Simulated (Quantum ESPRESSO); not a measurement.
# Dipole at the next field: 1T-ZrSe2, 1 layer

**Set-up.** Quantum ESPRESSO 7.5, LDA, GBRV ultrasoft; sawtooth field along the normal with dipole correction, ions clamped, threshold 1e-9 Ry; cell area 12.501 Å².

| field (V/Å) | dipole (e Å a cell) |
| --- | --- |
| 0 | 0.00000 |
| 0.1 | 0.03612 |
| 0.2 | 0.07233 |

To predict: What is the dipole at 0.3 V/Å, and what electrostatic thickness 4πα/A follows from the rows?

**Fit.** The slope is (0.07233 − (0.00000))/0.2 = 0.3617 e Å²/V, so 4πα/A = 180.95 × 0.3617/12.501 = 5.23 Å. Linear response gives p = 0.00000 + 0.3617 × (0.3) = 0.10850 e Å; a parabola through the three rows gives 0.10863.

**The withheld run.** p = 0.10841 e Å. The line misses by 0.1 % of the induced dipole and the parabola by 0.2 %. The response is linear over this range.

**Limits.** Electrons alone respond; local and semilocal functionals tend to overscreen.

Measured cost of this study's runs, whether or not they are used above (Quantum ESPRESSO's pw.x, SCF, LDA, ZrSe2, 3 atoms, k-mesh 12×12×1, cutoff 40 Ry): 4 runs, 53 to 61 s each, on 4 MPI ranks of Arm Neoverse V1, shared host.
